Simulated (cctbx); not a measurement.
## What is wrong with this refinement?

Cell a = 5.8730 Å, b = 5.8730 Å, c = 4.8990 Å, α = 90.00°, β = 90.00°, γ = 120.00°; space group P6/mmm (no. 191). The compound is DyCd5.

Simulated single-crystal data (cctbx): Cu Kα, λ = 1.54184 Å, to d = 0.83 Å, 70 % of the full sphere, strongest reflection 20000 counts, noise from counting, a 6 % proportional error and a noise floor of 8 counts (s.d.); no absorption.

An anisotropic refinement with weights 1/σ² prints:

```text
Rint 0.051, 76 unique reflections to 0.84 A
cycle     R1     wR2    GooF  max shift (A)
   1  0.0637  0.1412   5.505   0.00000
   2  0.0356  0.0804   3.132   0.00000
final R1 0.0356 wR2 0.0804 GooF 3.132  parameters 7  data/parameter 10.9
atom        x        y        z      Ueq    occ   su(xyz)  su(Uiso or U11)
Dy1    0.00000  0.00000  0.00000  -0.0016  1.000  0.00000  0.0009  NPD
Dy2    0.00000  0.50000  0.50000   0.0070  1.000  0.00000  0.0009
Cd1    0.66667  0.33333  0.00000  -0.0017  1.000  0.00000  0.0009  NPD
difference map: max 6.31 min -1.67 rms 0.74
Q1    0.0000  0.0000  0.0000    1    6.32  0.00 A from Dy1
Q2    0.3333  0.6667  0.0000    2    5.56  0.00 A from Cd1
Q3    0.3333  0.6667  0.5000    2    2.56  1.70 A from Dy2
Q4    0.1644  0.3288  0.5000    6    2.02  1.71 A from Dy2
Q5    0.0000  0.0000  0.5000    1    1.76  2.45 A from Dy1
Q6    0.2259  0.4518  0.2170   12    0.81  1.52 A from Cd1
```

Q: Accept it or mend it, and why?

Mend it. The fault: wrong element: Dy2 is Cd. Against the right model at the same level, R1 goes from 0.0123 to 0.0356 and GooF from 0.97 to 3.13, U of Cd1 shrinks from 0.0045 to -0.0017 Å², U of Dy1 shrinks from 0.0034 to -0.0016 Å², the top difference peak, 6.3 e/Å³, lies on Dy1 and Dy1 and Cd1 go non-positive-definite. Dy2 has 18 electrons too many and its U swells to shed them, as expected.

The compound is DyCd5. The right model at the same level gives:

```text
Rint 0.051, 76 unique reflections to 0.84 A
cycle     R1     wR2    GooF  max shift (A)
   1  0.0146  0.0328   1.278   0.00000
   2  0.0123  0.0249   0.972   0.00000
final R1 0.0123 wR2 0.0249 GooF 0.972  parameters 7  data/parameter 10.9
atom        x        y        z      Ueq    occ   su(xyz)  su(Uiso or U11)
Dy1    0.00000  0.00000  0.00000   0.0034  1.000  0.00000  0.0003
Cd1    0.00000  0.50000  0.50000   0.0068  1.000  0.00000  0.0003
Cd2    0.66667  0.33333  0.00000   0.0045  1.000  0.00000  0.0003
difference map: max 0.71 min -0.70 rms 0.19
Q1    0.0000  0.0000  0.0000    1    0.71  0.00 A from Dy1
Q2    0.1595  0.3190  0.5000    6    0.61  1.73 A from Cd1
Q3    0.0000  0.5000  0.5000    3    0.47  0.00 A from Cd1
Q4    0.0000  0.3413  0.2064   12    0.45  1.71 A from Cd1
Q5    0.3333  0.6667  0.1803    4    0.44  0.88 A from Cd2
Q6    0.2434  0.4869  0.2721   12    0.42  1.62 A from Cd2
```

The model was made for the exercise: a known structure type with other elements put in, its volume estimated, not relaxed; displacement parameters are assumed.

What the underlying runs cost (cctbx, DyCd5), all on 1 thread of Arm Neoverse V1, shared host:

| run | wall time |
| --- | --- |
| refinement | 0.55 s |
| refinement (altered settings) | 0.52 s |

[Middle refinement cycles are left out of these outputs.]

[Logs are printed without paths, hosts, clocks, repeated set-up lines and the standing remarks that a program may print on its own settings, such as how far it seeks lower states.]
